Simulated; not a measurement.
**What other settings do to the phonons of BiSb (model cell, started as NiAs type)**

Which inputs matter for the phonons of BiSb (model cell, started as NiAs type), and which break the run?

Main program and level: unnamed code; DFT PBEsol, scalar-relativistic, plane waves, PAW.

The structure was built from a prototype and need not be the compound's stable phase.

## (1) The starting structure

Symmetry: P6_3/mmc, No. 194, hexagonal system. Conventional cell: a = 4.284 Å, b = 4.284 Å, c = 7.886 Å, α = 90.00°, β = 90.00°, γ = 120.00°. Sb has 6 Bi at 3.16 Å nearest. Nearest to Bi lie 6 Sb at 3.16 Å. Farther neighbours are not listed.

## (2) Zone-centre response

The cell comes from relaxations at this level that are not shown. The zone centre comes first: it holds the modes that light can see, as far as symmetry allows. No field response is asked, since the mesh shows no gap.

input.yaml reads:

```yaml
crystal:
  lattice:
    - [4.2838956077, 0.0, 0.0]
    - [-2.1419478039, 3.7099624234, 0.0]
    - [0.0, 0.0, 7.8863378736]
  atoms:
    - { symbol: Sb, position: [0.0, 0.0, 0.0] }
    - { symbol: Sb, position: [0.0, 0.0, 0.5] }
    - { symbol: Bi, position: [0.3333333333, 0.6666666667, 0.25] }
    - { symbol: Bi, position: [0.6666666667, 0.3333333333, 0.75] }
kpoints:
  mp_grid: { grid: [12, 12, 6] }
hamiltonian:
  xc: pbesol
scf:
  occupations: { method: methfessel_paxton, width: 0.15 }
output:
  eigenvalues: true
phonons:
  method: dfpt
```

The run is started by

```sh
$ dft run input.yaml --threads 4 --pin off --max-ram 7168MiB --backend cpu --events-out ev --progress --plain --runs-dir out
```

Numbers of over 12 decimals in the logs are rounded to 6 here.

Output:

```text
Engine: dft, aarch64-unknown-linux-gnu
Pseudopotentials: kind: paw
Pseudopotential: Sb, paw, valence charge 15, recommended cutoff 420 eV (normal), Sb.paw
Pseudopotential: Bi, paw, valence charge 15, recommended cutoff 420 eV (normal), Bi.paw
Functional definition: PBEsol
  exchange = pbesol_x
  correlation = pbesol_c
Crystal: 4 atoms, lattice volume = 125.338 Å³
Basis set: ecut = 420 eV, 2409 PW (Γ), exchange–correlation on 60×60×108 points (8 copies of the dense FFT grid, shifted against one another)
Bands: 36, of which v1, the nominal top of the filled ones, is band 30 counted from 1 (29 counted from 0)
Symmetry: 24 space group operations
k-points: 242 of 864 (irreducible under 2 space group operations, time reversal used)
Non-local potential: Sb, projectors of the file, l = 0: 2, l = 1: 2, l = 2: 2, l = 3: 2
Non-local potential: Bi, projectors of the file, l = 0: 2, l = 1: 2, l = 2: 2, l = 3: 2
PAW form: soft (Blöchl's): semilocal exchange-correlation on the pseudo side does not see the compensation charge
PAW frozen core: Sb, regenerated for the run's functional, and the local potential with it (the file was generated under x = pbe(κ = 0.804, μ = 0.219515), c = pbe(β = 0.066725))
PAW frozen core: Bi, regenerated for the run's functional, and the local potential with it (the file was generated under x = pbe(κ = 0.804, μ = 0.219515), c = pbe(β = 0.066725))
PAW one-centre angular grid: Sb, 590 points (default); XC on 64 Gauss nodes
PAW one-centre angular grid: Bi, 590 points (default); XC on 64 Gauss nodes
Initial density: superposition of atomic densities (neutral atoms: chi_scale 0, normalization atom), corrected by the library's trained network
Initial wavefunctions: pseudopotential atomic-orbital guess
Functional: x = pbesol(κ = 0.804, μ = 0.123457), c = pbesol(β = 0.046)
SCF iter   1: F=—  HF=-37299.818909 eV  |F-HF|=—  |Δ(HF+E_count)|=         —  Δρ=2.13e-3  dr2=4.29e-3  ethr=1.77e-3  ⟨swp⟩=6.5  Hψ=35583  notcnv=0
preconditioner: auto → Kerker (q_TF=auto, 2.413 Å⁻¹)  [metal: Δε(μ)=0.022 eV  Ē_g=7.991 eV  σ=0.150 eV  W_gap=0.12  n_scr=36 (ndim 8)  ℏωp=14.8 eV  f_vac=0.000  D(μ)=2.18/eV (n_scr^D=10)]
SCF iter   2: F=—  HF=-37299.815262 eV  |F-HF|=—  |Δ(HF+E_count)|=   3.65e-3  S|Δr|=    0.00e0  Δρ=1.52e-3  dr2=2.26e-3  ethr=7.16e-6  ⟨swp⟩=2.1  Hψ=17441  notcnv=0
SCF iter   3: F=—  HF=-37299.815202 eV  |F-HF|=—  |Δ(HF+E_count)|=   5.92e-5  S|Δr|=    0.00e0  Δρ=8.99e-4  dr2=5.54e-4  ethr=3.77e-6  ⟨swp⟩=2.0  Hψ=15729  notcnv=0
SCF iter   4: F=—  HF=-37299.814914 eV  |F-HF|=—  |Δ(HF+E_count)|=   2.88e-4  S|Δr|=    0.00e0  Δρ=4.42e-4  dr2=1.46e-4  ethr=9.24e-7  ⟨swp⟩=2.0  Hψ=14359  notcnv=0
SCF iter   5: F=—  HF=-37299.814841 eV  |F-HF|=—  |Δ(HF+E_count)|=   7.32e-5  S|Δr|=    0.00e0  Δρ=7.37e-5  dr2=8.68e-6  ethr=2.43e-7  ⟨swp⟩=2.0  Hψ=15614  notcnv=0
SCF iter   6: F=—  HF=-37299.814837 eV  |F-HF|=—  |Δ(HF+E_count)|=   3.54e-6  S|Δr|=    0.00e0  Δρ=1.84e-5  dr2=6.26e-7  ethr=1.45e-8  ⟨swp⟩=2.0  Hψ=15062  notcnv=0
SCF iter   7: F=—  HF=-37299.814838 eV  |F-HF|=—  |Δ(HF+E_count)|=   3.12e-7  S|Δr|=    0.00e0  Δρ=1.68e-5  dr2=2.06e-7  ethr=1.04e-9  ⟨swp⟩=2.1  Hψ=10938  notcnv=0
SCF iter   8: F=—  HF=-37299.814838 eV  |F-HF|=—  |Δ(HF+E_count)|=   8.92e-8  S|Δr|=    0.00e0  Δρ=2.71e-6  dr2=6.82e-9  ethr=3.43e-10  ⟨swp⟩=2.0  Hψ=15706  notcnv=0
SCF iter   9: F=—  HF=-37299.814838 eV  |F-HF|=—  |Δ(HF+E_count)|=   2.41e-9  S|Δr|=    0.00e0  Δρ=6.99e-7  dr2=3.84e-10  ethr=1.14e-11  ⟨swp⟩=2.0  Hψ=15742  notcnv=0
SCF iter  10: F=—  HF=-37299.814838 eV  |F-HF|=—  |Δ(HF+E_count)|=  1.67e-10  S|Δr|=    0.00e0  Δρ=8.05e-8  dr2=1.23e-11  ethr=1.00e-12  ⟨swp⟩=2.0  Hψ=15333  notcnv=0
SCF iter  11: F=-37299.814838 eV  HF=-37299.814838 eV  |F-HF|=7.28e-12  |Δ(HF+E_count)|=  1.46e-11  S|Δr|=    0.00e0  Δρ=1.58e-8  dr2=5.94e-13  ethr=1.00e-12  ⟨swp⟩=9.7  Hψ=43566  notcnv=0
SCF 1 converged in 11 iterations: F = -37299.814838 eV  dr2 = 5.94e-13
  greatest PAW one-centre occupation: 0.996 electrons in one spin orbital (limit 2), on the Sb atom at site 0 (counted from 0), in its partial waves of l = 2
DFPT response loops at Γ: preconditioner auto → Kerker (q_TF=auto, 2.413 Å⁻¹) (partly filled bands, converged f_vac=0.000); β = 1.00, the filter's whole step (`scf.mixing.beta` (0.50) is not read by the response loops under this deck's `scf.mixing.preconditioner`; to damp them name `kerker` or `kerker_dos`, under which they read `scf.mixing.beta`, and type it under 1.00, their step now; both keys bind the ground state too); Broyden in place of MSR1
SCF converged after 11 iterations
Stability not checked: this state was not tested for a lower state beside it, because cold or Methfessel-Paxton smearing, or corrected tetrahedra, fill the levels in a way that the test cannot read (fill_not_monotonic; see scf.lower_state_search)
Free energy (F): -37299.814838 eV
Harris-Foulkes:  -37299.814838 eV  (|F-HF|=7.28e-12)
Internal energy: -37299.814980 eV  (E = F + TS)
E sigma→0 (E₀):  -37299.814873 eV
Entropy (-TS):   0.000142 eV (0.036 meV/atom)
Fermi energy:    10.199061 eV
Step filling:    the computed levels leave a gap of 0.0331 eV = 0.2 smearing widths at the electron count; against every level under it full and every level over it empty, smearing changes F+E_penalty+E_count by +0.897 meV and its σ→0 estimate by +0.861 meV
--- Per-component energies (eV) ---
  E_band       = -527.720329
  E_kinetic    = 1020.269003
  E_local      = -6157.633904  (includes V_loc(G=0)·N_el)
  E_nonlocal   = 1851.598842
  E_hartree    = 2400.811116
  E_xc         = -575.862656
  E_vxc        = -481.963231  (∫ρ·V_xc dr)
  E_paw        = -30017.738896  (= ΣΔE_a)
  E_vpaw       = -1561.612320  (= ΣTr[D̂ρ^β])
  E_aug_tail   = -0.000935  (compensation charges beyond the density's cutoff)
  E_ewald      = -5822.100767
  E_core_change = 0.843218  (= ΣΔE_core)
  E_smearing   = 0.000142  (= −TS)
  E_closure    = -0.000000  (closes the sum)
  Σ components = -37299.814838   (vs F -37299.814838, Δ=0.00e0)
--- Band table (eV; the first three rows and the last of 242) ---
  k-point 0: bands = [... 26 lower, 9.0181, 9.9922, 10.4693, 10.4693, 10.7936, 10.7936, 11.6532, 12.9674, ... 2 higher]
  k-point 1: bands = [... 26 lower, 9.0695, 9.8074, 10.1672, 10.1672, 11.1197, 11.1197, 11.8771, 12.8259, ... 2 higher]
  k-point 2: bands = [... 26 lower, 9.2210, 9.4163, 9.7886, 9.7886, 11.5755, 11.5755, 12.3793, 12.4769, ... 2 higher]
  k-point 241: bands = [... 26 lower, 7.0846, 7.0846, 9.3502, 9.3502, 10.2434, 10.2434, 13.6189, 13.6189, ... 2 higher]
--- Phonons (Γ-DFPT): 4 representative perturbations + reference, on 242 of 864 k-points (Σ response iterations 12) ---
  k mesh reduced under 2 symmetry operations, with k and −k counted as one. Each operation leaves every solved perturbation unchanged. A smaller set is not used because it would not reduce the number of displacements times k-points to solve
  ASR residual: 7.956e-5 → 0.000e0 eV/Å²; symmetrization residual: 8.014e-5 eV/Å²
  ASR residual per site (eV/Å²): 7.23e-5 7.23e-5 7.96e-5 7.96e-5
  Γ frequencies (cm⁻¹): -85.07 0.00 0.00 0.00 67.50 67.50 70.65 70.65 89.18 89.18 91.97 125.15
  non-analytic LO–TO correction: not included (Born effective charges unavailable; polar crystals: no LO–TO splitting at Γ)
```

The job ended after 4.9 min (4 threads of Arm Neoverse N1, shared host; peak memory 3.7 GiB).

In the SCF lines HF is the Harris–Foulkes energy and dr2 the Hartree energy of the density residual, in eV; the loop may stop once dr2 is under the threshold and the program's other checks hold. Hψ counts applications of the Hamiltonian.

Numbers from this step:

```yaml
volume_per_atom: 31.33 Å³
gap_on_the_k_mesh: 0 eV
sum_rule_residual_before_enforcement: 7.96e-5 eV/Å²
point_group: 6/mmm
highest_optical_mode_at_the_zone_centre_no_lo_to_term: 125.2 cm⁻¹
lowest_optical_zone_centre_mode: -85.07 cm⁻¹
```

Patterns of degenerate modes are one choice out of their space. The modes at Γ (shares of kinetic energy by element, %) (negative means imaginary):

| mode | frequency (cm⁻¹) | symmetry | Sb % | Bi % |
| --- | --- | --- | --- | --- |
| 1 | -85.1 | A2u | 63 | 37 |
| 2 | 0.0 | acoustic | 37 | 63 |
| 3 | 0.0 | acoustic | 37 | 63 |
| 4 | 0.0 | acoustic | 37 | 63 |
| 5 | 67.5 | E2u | 100 | 0 |
| 6 | 67.5 | E2u | 100 | 0 |
| 7 | 70.7 | E2g | 0 | 100 |
| 8 | 70.7 | E2g | 0 | 100 |
| 9 | 89.2 | E1u | 63 | 37 |
| 10 | 89.2 | E1u | 63 | 37 |
| 11 | 92.0 | B1g | 0 | 100 |
| 12 | 125.2 | B2u | 100 | 0 |

Displacements in mode 1 (-85.1 cm⁻¹), the largest set to 1:
```
Sb1  0.00  0.00  1.00
Sb2  0.00  0.00  1.00
Bi3  0.00  0.00 -0.58
Bi4  0.00  0.00 -0.58
```

Displacements in mode 6 (67.5 cm⁻¹), the largest set to 1:
```
Sb1  1.00 -0.02  0.00
Sb2 -1.00  0.02  0.00
Bi3  0.00  0.00  0.00
Bi4  0.00  0.00  0.00
```

Before it was imposed, the acoustic sum rule was missed by 8.0e-5 eV/Å². Small misses are needed for a sound result but don't prove that mesh and cutoff are converged. The lowest optical mode is imaginary, 85.1i cm⁻¹, so the energy falls along it.

## (3) The dispersion

The mesh has a single point along some directions, so zone-edge points there are not solved. Linear response on a 2×2×1 q mesh gives force constants as far as a supercell of that size would.

Changes to input.yaml since step 2:

```diff
@@ -20 +20,9 @@
   method: dfpt
+  qmesh: [2, 2, 1]
+  temperatures: { t_max: 1000, t_step: 50 }
+  qpath:
+    path:
+      - [[0.0, 0.0, 0.0], [0.5, 0.0, 0.0], [0.33333333, 0.33333333, 0.0], [0.0, 0.0, 0.0], [0.0, 0.0, 0.5], [0.5, 0.0, 0.5], [0.33333333, 0.33333333, 0.5], [0.0, 0.0, 0.5]]
+      - [[0.5, 0.0, 0.5], [0.5, 0.0, 0.0]]
+      - [[0.33333333, 0.33333333, 0.5], [0.33333333, 0.33333333, 0.0]]
+    npoints: 10
```

Output:

```text
[...]
Crystal: 4 atoms, lattice volume = 125.338 Å³
Basis set: ecut = 420 eV, 2409 PW (Γ), exchange–correlation on 60×60×108 points (8 copies of the dense FFT grid, shifted against one another)
Bands: 36, of which v1, the nominal top of the filled ones, is band 30 counted from 1 (29 counted from 0)
Symmetry: 24 space group operations
k-points: 76 of 864
[...]
SCF iter   1: F=—  HF=-37299.818852 eV  |F-HF|=—  |Δ(HF+E_count)|=         —  Δρ=2.14e-3  dr2=4.31e-3  ethr=1.77e-3  ⟨swp⟩=6.5  Hψ=11126  notcnv=0
[...]
SCF iter  11: F=-37299.814838 eV  HF=-37299.814838 eV  |F-HF|=0.00e0  |Δ(HF+E_count)|=  1.46e-11  S|Δr|=    0.00e0  Δρ=1.56e-8  dr2=5.68e-13  ethr=1.00e-12  ⟨swp⟩=9.4  Hψ=13531  notcnv=0
SCF 1 converged in 11 iterations: F = -37299.814838 eV  dr2 = 5.68e-13
[...]
phonons: the bands overlap, so this run is a metal and interpolates without the dipole-dipole term. If the crystal is really an insulator or semiconductor, its LO-TO splitting is missing
NSCF: frozen V_eff on 76 k-points
[...]
DFPT response loops at q = (0, 0, 0) (fractional): preconditioner auto → Kerker (q_TF=auto, 2.413 Å⁻¹) (partly filled bands, converged f_vac=0.000); β = 1.00, the filter's whole step (`scf.mixing.beta` (0.50) is not read by the response loops under this deck's `scf.mixing.preconditioner`; to damp them name `kerker` or `kerker_dos`, under which they read `scf.mixing.beta`, and type it under 1.00, their step now; both keys bind the ground state too); Broyden in place of MSR1
[...]
SCF converged after 11 iterations
[...]
Free energy (F): -37299.814838 eV
[...]
Internal energy: -37299.814980 eV  (E = F + TS)
E sigma→0 (E₀):  -37299.814873 eV
Entropy (-TS):   0.000142 eV (0.036 meV/atom)
Fermi energy:    10.199061 eV
[...]
--- Band table (eV; the first three rows and the last of 76) ---
  k-point 0: bands = [... 26 lower, 9.0181, 9.9922, 10.4693, 10.4693, 10.7936, 10.7936, 11.6532, 12.9674, ... 2 higher]
  k-point 1: bands = [... 26 lower, 9.0695, 9.8074, 10.1672, 10.1672, 11.1197, 11.1197, 11.8771, 12.8259, ... 2 higher]
  k-point 2: bands = [... 26 lower, 9.2210, 9.4163, 9.7886, 9.7886, 11.5755, 11.5755, 12.3793, 12.4769, ... 2 higher]
  k-point 75: bands = [... 26 lower, 7.4618, 7.4618, 9.2181, 9.2181, 9.4161, 9.4161, 14.4896, 14.4896, ... 2 higher]
--- Phonons (Γ-DFPT): 4 representative perturbations + reference (Σ response iterations 12) ---
  ASR residual: 6.488e-5 → 0.000e0 eV/Å²; symmetrization residual: 4.939e-5 eV/Å²
  ASR residual per site (eV/Å²): 6.49e-5 6.49e-5 5.28e-5 5.28e-5
[...]
--- Phonons (arbitrary-q DFPT): 2 irreducible q on the 2×2×1 mesh ---
  q = [0.0000, 0.0000, 0.0000] (star 1, of the zone-centre solve; hermiticity 2.18e-5, symmetrization 1.38e-10): -85.07 -0.00 -0.00 0.00 67.50 67.50 70.65 70.65 89.18 89.18 91.97 125.15
  q = [0.0000, -0.5000, 0.0000] (star 3, 6 solved perturbations in 1242 linear systems a pass and spin channel, the states on 242 of 864 k-point pairs; hermiticity 2.95e-5, symmetrization 3.64e-10): -19.89 4.23 22.89 27.55 71.68 77.15 78.63 81.35 86.71 93.09 95.42 117.88
  sum rule: each row above includes the acoustic sum rule's correction from the zone centre's row sums; it moved no ω² by more than (0.38 cm⁻¹)²
  mesh force constants: q→R imaginary residual 2.14e-17; ASR residual 6.488e-5 → 0.000e0 eV/Å²; symmetrization residual 3.553e-15 eV/Å²
  interpolated dispersion: 93 rows × 12 modes
  density of states and harmonic sums: on the 18×18×8 q-mesh, interpolated from the force constants of a 2×2×1 supercell (no non-analytic term)
  largest difference from the sums on the solved wave vectors: F 2.22e-1 eV, S 3.49e-4 and C_V 1.29e-4 eV/K
  zero-point energy: 0.049727 eV/cell   skipped modes (ω ≤ 0): 58, of them read as no rigid motion or as one in doubt: 55 (2.654e-1 modes/cell left out, lowest -85.07 cm⁻¹)   left out of the sums: 2.22e-2 of the cell's modes: C_V's classical limit lies that fraction below 3 k_B per atom; for a crystal, a wire or a layer, F and S can be off by more, and a phonons.interpolated_qmesh denser along its periods is the remedy for the sampling
```

The job ended after 8.3 min (4 threads; peak memory 2.9 GiB; 32 min of CPU time).

This step gave:

```yaml
sum_rule_residual_before_enforcement: 6.49e-5 eV/Å²
lowest_mode_on_the_q_mesh_acoustic_modes_at_gamma_apart: -85.07 cm⁻¹
highest_frequency_at_a_solved_wavevector_no_lo_to_term_at_gamma: 125.2 cm⁻¹
```

Frequencies (cm⁻¹) solved at each irreducible wavevector; negative means imaginary. Frequencies by wavevector, by row:

| q in reciprocal lattice units | star | mode 1 | mode 2 | mode 3 | mode 4 | mode 10 | mode 11 | mode 12 |
| --- | --- | --- | --- | --- | --- | --- | --- | --- |
| 0 0 0 | 1 | -85.1 | 0 | 0 | 0 | 89.2 | 92 | 125.2 |
| 0 -0.5 0 | 3 | -19.9 | 4.2 | 22.9 | 27.6 | 93.1 | 95.4 | 117.9 |

Symmetry leaves 2 wavevectors to solve. The lowest mode among them, the acoustic zeros apart, lies at Γ and is imaginary, 85.1i cm⁻¹, so the energy falls along it.

## (4) Test: a smaller cell

The change under test: a smaller cell. A smaller cell should stiffen most modes. Against the base run the input also has a cap on SCF iterations.

Changes to input.yaml since step 3:

```diff
@@ -2,5 +2,5 @@
   lattice:
-    - [4.2838956077, 0.0, 0.0]
-    - [-2.1419478039, 3.7099624234, 0.0]
-    - [0.0, 0.0, 7.8863378736]
+    - [4.0697008273, 0.0, 0.0]
+    - [-2.0348504137, 3.5244643022, 0.0]
+    - [0.0, 0.0, 7.4920209799]
   atoms:
@@ -16,2 +16,3 @@
   occupations: { method: methfessel_paxton, width: 0.15 }
+  max_iter: 80
 output:
```

Output:

```text
Engine: dft, aarch64-unknown-linux-gnu
Pseudopotentials: kind: paw
Pseudopotential: Sb, paw, valence charge 15, recommended cutoff 420 eV (normal), Sb.paw
Pseudopotential: Bi, paw, valence charge 15, recommended cutoff 420 eV (normal), Bi.paw
Functional definition: PBEsol
  exchange = pbesol_x
  correlation = pbesol_c
Crystal: 4 atoms, lattice volume = 107.462 Å³
Basis set: ecut = 420 eV, 2089 PW (Γ), exchange–correlation on 60×60×108 points (8 copies of the dense FFT grid, shifted against one another)
Bands: 36, of which v1, the nominal top of the filled ones, is band 30 counted from 1 (29 counted from 0)
Symmetry: 24 space group operations
k-points: 76 of 864
Non-local potential: Sb, projectors of the file, l = 0: 2, l = 1: 2, l = 2: 2, l = 3: 2
Non-local potential: Bi, projectors of the file, l = 0: 2, l = 1: 2, l = 2: 2, l = 3: 2
PAW form: soft (Blöchl's): semilocal exchange-correlation on the pseudo side does not see the compensation charge
PAW frozen core: Sb, regenerated for the run's functional, and the local potential with it (the file was generated under x = pbe(κ = 0.804, μ = 0.219515), c = pbe(β = 0.066725))
PAW frozen core: Bi, regenerated for the run's functional, and the local potential with it (the file was generated under x = pbe(κ = 0.804, μ = 0.219515), c = pbe(β = 0.066725))
PAW one-centre angular grid: Sb, 590 points (default); XC on 64 Gauss nodes
PAW one-centre angular grid: Bi, 590 points (default); XC on 64 Gauss nodes
Initial density: superposition of atomic densities (neutral atoms: chi_scale 0, normalization atom), corrected by the library's trained network
Initial wavefunctions: pseudopotential atomic-orbital guess
Functional: x = pbesol(κ = 0.804, μ = 0.123457), c = pbesol(β = 0.046)
SCF iter   1: F=—  HF=-37299.220356 eV  |F-HF|=—  |Δ(HF+E_count)|=         —  Δρ=2.54e-3  dr2=3.85e-3  ethr=1.77e-3  ⟨swp⟩=6.7  Hψ=11527  notcnv=0
preconditioner: auto → Kerker (q_TF=auto, 2.476 Å⁻¹)  [metal: Δε(μ)=0.015 eV  Ē_g=8.761 eV  σ=0.150 eV  W_gap=0.08  n_scr=34 (ndim 8)  ℏωp=16.0 eV  f_vac=0.000  D(μ)=1.85/eV (n_scr^D=4)]
SCF iter   2: F=—  HF=-37299.216837 eV  |F-HF|=—  |Δ(HF+E_count)|=   3.52e-3  S|Δr|=    0.00e0  Δρ=1.67e-3  dr2=1.72e-3  ethr=6.42e-6  ⟨swp⟩=2.1  Hψ=4939  notcnv=0
SCF iter   3: F=—  HF=-37299.216673 eV  |F-HF|=—  |Δ(HF+E_count)|=   1.64e-4  S|Δr|=    0.00e0  Δρ=7.17e-4  dr2=2.92e-4  ethr=2.87e-6  ⟨swp⟩=2.0  Hψ=4933  notcnv=0
SCF iter   4: F=—  HF=-37299.216505 eV  |F-HF|=—  |Δ(HF+E_count)|=   1.68e-4  S|Δr|=    0.00e0  Δρ=2.46e-4  dr2=4.66e-5  ethr=4.86e-7  ⟨swp⟩=2.0  Hψ=4885  notcnv=0
SCF iter   5: F=—  HF=-37299.216457 eV  |F-HF|=—  |Δ(HF+E_count)|=   4.81e-5  S|Δr|=    0.00e0  Δρ=5.48e-5  dr2=4.41e-6  ethr=7.76e-8  ⟨swp⟩=2.0  Hψ=4800  notcnv=0
SCF iter   6: F=—  HF=-37299.216475 eV  |F-HF|=—  |Δ(HF+E_count)|=   1.84e-5  S|Δr|=    0.00e0  Δρ=1.36e-5  dr2=2.96e-7  ethr=7.35e-9  ⟨swp⟩=2.1  Hψ=4881  notcnv=0
SCF iter   7: F=—  HF=-37299.216475 eV  |F-HF|=—  |Δ(HF+E_count)|=   1.09e-7  S|Δr|=    0.00e0  Δρ=1.28e-5  dr2=9.95e-8  ethr=4.93e-10  ⟨swp⟩=2.0  Hψ=4931  notcnv=0
SCF iter   8: F=—  HF=-37299.216475 eV  |F-HF|=—  |Δ(HF+E_count)|=   5.14e-8  S|Δr|=    0.00e0  Δρ=2.20e-6  dr2=3.51e-9  ethr=1.66e-10  ⟨swp⟩=2.0  Hψ=4915  notcnv=0
SCF iter   9: F=—  HF=-37299.216475 eV  |F-HF|=—  |Δ(HF+E_count)|=   1.67e-9  S|Δr|=    0.00e0  Δρ=4.49e-7  dr2=1.60e-10  ethr=5.85e-12  ⟨swp⟩=2.0  Hψ=4932  notcnv=0
SCF iter  10: F=-37299.216475 eV  HF=-37299.216475 eV  |F-HF|=1.46e-11  |Δ(HF+E_count)|=  7.28e-11  S|Δr|=    0.00e0  Δρ=2.74e-8  dr2=1.01e-12  ethr=1.00e-12  ⟨swp⟩=8.6  Hψ=16235  notcnv=0
SCF 1 converged in 10 iterations: F = -37299.216475 eV  dr2 = 1.01e-12
[...]
phonons: the bands overlap, so this run is a metal and interpolates without the dipole-dipole term. If the crystal is really an insulator or semiconductor, its LO-TO splitting is missing
NSCF: frozen V_eff on 76 k-points
NSCF: frozen V_eff on 242 k-points
DFPT response loops at q = (0, 0, 0) (fractional): preconditioner auto → Kerker (q_TF=auto, 2.476 Å⁻¹) (partly filled bands, converged f_vac=0.000); β = 1.00, the filter's whole step (`scf.mixing.beta` (0.50) is not read by the response loops under this deck's `scf.mixing.preconditioner`; to damp them name `kerker` or `kerker_dos`, under which they read `scf.mixing.beta`, and type it under 1.00, their step now; both keys bind the ground state too); Broyden in place of MSR1
NSCF: frozen V_eff on 484 k-points
DFPT response loops at q = (0, -0.5, 0) (fractional): mixed as the last ones told, above
```

Elapsed: 4.8 min, on 4 threads; peak memory 2.6 GiB.

The run was cut off at the time limit after its SCF cycle had converged; no result of it is taken.

The program's message: “Warning: RAYON”

The fault put into the input: a cell 5 % too short on each side.

(Continued in part 2 of 2.)

[Logs are printed without paths, hosts, clocks, repeated set-up lines and the standing remarks that a program may print on its own settings, such as how far it seeks lower states.]

[Hosts, paths, dates, database ids (printed as entryN), source tags and the programs' standing remarks are cut or masked in the printed files.]
